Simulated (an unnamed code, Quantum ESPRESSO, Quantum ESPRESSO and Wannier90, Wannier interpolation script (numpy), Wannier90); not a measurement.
# free-standing triangular V monolayer, spacing 2.68 A: intrinsic spin Hall effect

Aim: the intrinsic spin Hall conductivity of free-standing triangular V monolayer, spacing 2.68 A and its change with filling.

Main program and level: Quantum ESPRESSO and Wannier90; PBE, plane waves, spinors with spin–orbit coupling; Wannier interpolation.

Report form: the programs' logs are mostly left out.

### Step 1. The structure

The cell holds 1 atom: 1 V. Its edges and angles: a = 2.680 Å, b = 2.680 Å, c = 14.000 Å, α = 90.0°, β = 90.0°, γ = 120.0°. model lattice. Vacuum lies along c.

 

### Step 2. SCF on spinors

Without spin–orbit coupling the anomalous Hall conductivity of a collinear magnet vanishes, so the run uses two-component states. It also sets the energy scale for the windows of the Wannier step. With the coupling on, the direction of the moments lowers the symmetry and decides which components may be finite.

Starting order: parallel moments, majority spin along (0.00, 0.00, 1.00).

scf.in reads:

```
&control
  calculation = 'scf', prefix = 'w', outdir = './tmp', pseudo_dir = './pseudo'
/
&system
  ibrav = 0, nat = 1, ntyp = 1
  ecutwfc = 85
  occupations = 'smearing', smearing = 'gauss', degauss = 0.009996
  nbnd = 29
  noncolin = .true., lspinorb = .true.
  starting_magnetization(1) = 0.173, angle1(1) = 0.0000, angle2(1) = 0.0000
/
&electrons
  conv_thr = 1e-09, mixing_beta = 0.4, mixing_mode = 'plain', electron_maxstep = 100
/
CELL_PARAMETERS angstrom
 2.68000000 0.00000000 0.00000000
 -1.34000000 2.32094800 0.00000000
 0.00000000 0.00000000 14.00000000
ATOMIC_SPECIES
 V 1.0 V.upf
ATOMIC_POSITIONS crystal
 V 0.00000000 0.00000000 0.50000000
K_POINTS automatic
 9 9 1 0 0 0
```

Command:

```bash
OMP_NUM_THREADS=1 mpirun -n 2 pw.x -nk 2 -in scf.in > scf.out
```

It took 3.1 min on 2 MPI ranks of Arm Neoverse V2, shared host.

Read from the output:

- Fermi energy: -1.148 eV
- magnetization: 0, 0, 0 μB
- absolute magnetization: 0 μB

The spin moment in the sphere vanishes on all atoms.

The moments are lost.

### Step 3. Reference path

A path that lies mostly off the mesh serves as the test of the interpolation.

bands.in reads:

```
&control
  calculation = 'bands', prefix = 'w', outdir = './tmp', pseudo_dir = './pseudo', verbosity = 'low'
/
&system
  ibrav = 0, nat = 1, ntyp = 1
  ecutwfc = 85
  occupations = 'smearing', smearing = 'gauss', degauss = 0.009996
  nbnd = 29
  noncolin = .true., lspinorb = .true.
  starting_magnetization(1) = 0.173, angle1(1) = 0.0000, angle2(1) = 0.0000
/
&electrons
  conv_thr = 1e-09, mixing_beta = 0.4, mixing_mode = 'plain', electron_maxstep = 100, diago_full_acc = .true.
/
CELL_PARAMETERS angstrom
 2.68000000 0.00000000 0.00000000
 -1.34000000 2.32094800 0.00000000
 0.00000000 0.00000000 14.00000000
ATOMIC_SPECIES
 V 1.0 V.upf
ATOMIC_POSITIONS crystal
 V 0.00000000 0.00000000 0.50000000
K_POINTS crystal_b
4
 0.00000000 0.00000000 0.00000000 10
 0.50000001 -0.00000001 0.00000000 10
 0.33333334 0.33333332 0.00000000 10
 0.00000000 0.00000000 0.00000000 10
```

Command:

```bash
OMP_NUM_THREADS=1 mpirun -n 2 pw.x -nk 2 -in bands.in > bands.out
```

The job ended after 27 s (2 MPI ranks).

The run ended with an error.

### Step 4. Non-self-consistent run

This interface needs every point of a uniform mesh, without symmetry, and many empty states for the outer window.

nscf.in reads:

```
&control
  calculation = 'nscf', prefix = 'w', outdir = './tmp', pseudo_dir = './pseudo', verbosity = 'low'
/
&system
  ibrav = 0, nat = 1, ntyp = 1
  ecutwfc = 85
  occupations = 'smearing', smearing = 'gauss', degauss = 0.009996
  nbnd = 89
  noncolin = .true., lspinorb = .true.
  starting_magnetization(1) = 0.173, angle1(1) = 0.0000, angle2(1) = 0.0000
  nosym = .true., noinv = .true.
/
&electrons
  conv_thr = 1e-09, mixing_beta = 0.4, mixing_mode = 'plain', electron_maxstep = 100, diago_full_acc = .true.
/
CELL_PARAMETERS angstrom
 2.68000000 0.00000000 0.00000000
 -1.34000000 2.32094800 0.00000000
 0.00000000 0.00000000 14.00000000
ATOMIC_SPECIES
 V 1.0 V.upf
ATOMIC_POSITIONS crystal
 V 0.00000000 0.00000000 0.50000000
K_POINTS crystal
36
 0.0000000000 0.0000000000 0.0000000000 0.02777778
 0.0000000000 0.1666666667 0.0000000000 0.02777778
 0.0000000000 0.3333333333 0.0000000000 0.02777778
 ... (the rest of the uniform mesh)
```

Command:

```bash
OMP_NUM_THREADS=1 mpirun -n 2 pw.x -nk 2 -in nscf.in > nscf.out
```

It took 6.1 min on 2 MPI ranks; 12 min of CPU time.

### Step 5. The interface to Wannier90

Overlaps between neighbouring points give spreads and the position operator; the spin matrices serve the spin current.

pw2wan.in reads:

```
&inputpp
  outdir = './tmp', prefix = 'w', seedname = 'w'
  write_mmn = .true., write_amn = .true., write_spn = .true., spn_formatted = .true.
/
```

Command:

```bash
OMP_NUM_THREADS=1 mpirun -n 2 pw2wannier90.x -in pw2wan.in > pw2wannier90.out
```

It took 57 s on 2 MPI ranks.

### Step 6. Wannier90

Wannier90 first disentangles the subspace, then fixes the gauge.

w.win reads:

```
num_wann = 18
num_bands = 81
exclude_bands = 1-8
dis_win_max = 29.79
dis_froz_max = 1.85
dis_num_iter = 200
dis_conv_tol = 1e-7
dis_mix_ratio = 0.8
num_iter = 200
conv_tol = 1e-6
conv_window = 4
num_print_cycles = 50
guiding_centres = true
spinors = true
spn_formatted = true
write_u_matrices = true
begin projections
f=0.000000,0.000000,0.500000:s;p;d
end projections
begin unit_cell_cart
ang
 2.68000000 0.00000000 0.00000000
 -1.34000000 2.32094800 0.00000000
 0.00000000 0.00000000 14.00000000
end unit_cell_cart
begin atoms_frac
V 0.00000000 0.00000000 0.50000000
end atoms_frac
mp_grid = 6 6 1
begin kpoints
 0.0000000000 0.0000000000 0.0000000000
 0.0000000000 0.1666666667 0.0000000000
 0.0000000000 0.3333333333 0.0000000000
 ... (the rest of the uniform mesh)
end kpoints
```

Command:

```bash
OMP_NUM_THREADS=1 mpirun -n 2 wannier90.x w > wannier90.out
```

Numbers from this step:

```yaml
gauge_invariant_spread: 16.78 Å²
diagonal_spread: 0.08188 Å²
off_diagonal_spread: 5.435 Å²
total_spread: 22.30 Å²
```

### Step 7. Sums over the zone

Now the model is summed over the zone. Several meshes show the convergence; the finer ones use the symmetry of the state to skip equivalent points.

A script takes Wannier90's subspace and gauge as they are, with no iterations of its own, and reads the exact spin matrices. Pairs of states closer than 0.02 eV are damped in the spin and orbital sums (the key broadening serves the optics alone). Meshes are rounded to multiples of the Wannier mesh, and the results are averaged over the point group, which imposes its zeros and equalities. The key l_leaves_out drops the listed p shells from the orbital operator. The cell holds 14.0 Å along the normal, vacuum included. Logs give S/cm of that cell; tables and results give the sheet's conductance, and components with a current or field along the normal have no meaning. The axis is that of the majority spin, which the programs print as a positive magnetization.

berry.in reads:

```
seed = w
model = wannier90
reduce_mesh = true
fermi_energy = -1.14804
temperature = 300
threads = 2
electrons = 5
meshes = 72 72 1  150 150 1  228 228 1
outer_window = -5.82 29.79
frozen_window = -5.82 1.85
l_leaves_out = 2  # p shells of the metals
broadening = 0.2
```

Command:

```bash
python berry.py berry.in
```

The job ended after 4.8 s (2 threads; peak memory 0.2 GiB).

The model could not be held against a path, so its sums are not taken as properties.

This step gave:

```
least singular value of the projections : 0.1399
```

### Step 8. Summary of results

```
Hall conductivities : none obtained
```

No Hall value is taken from this chain: the model could not be checked on a path, as told above.

[Logs and program files are shortened in this print: banners, set-up blocks, solver, clock and traceback lines can be left out without a mark of their own.]

[Logs are printed without paths, hosts, clocks, repeated set-up lines and the standing remarks that a program may print on its own settings, such as how far it seeks lower states.]

[Hosts, paths, dates, database ids (printed as entryN), source tags and the programs' standing remarks are cut or masked in the printed files.]

[Where a cell is said to come from a database of computed structures, the database is the Materials Project.]

[Lattice constants of own cells that a recipe calls measured were typed without a cited source.]

[This study's Quantum ESPRESSO runs used version 7.5.]
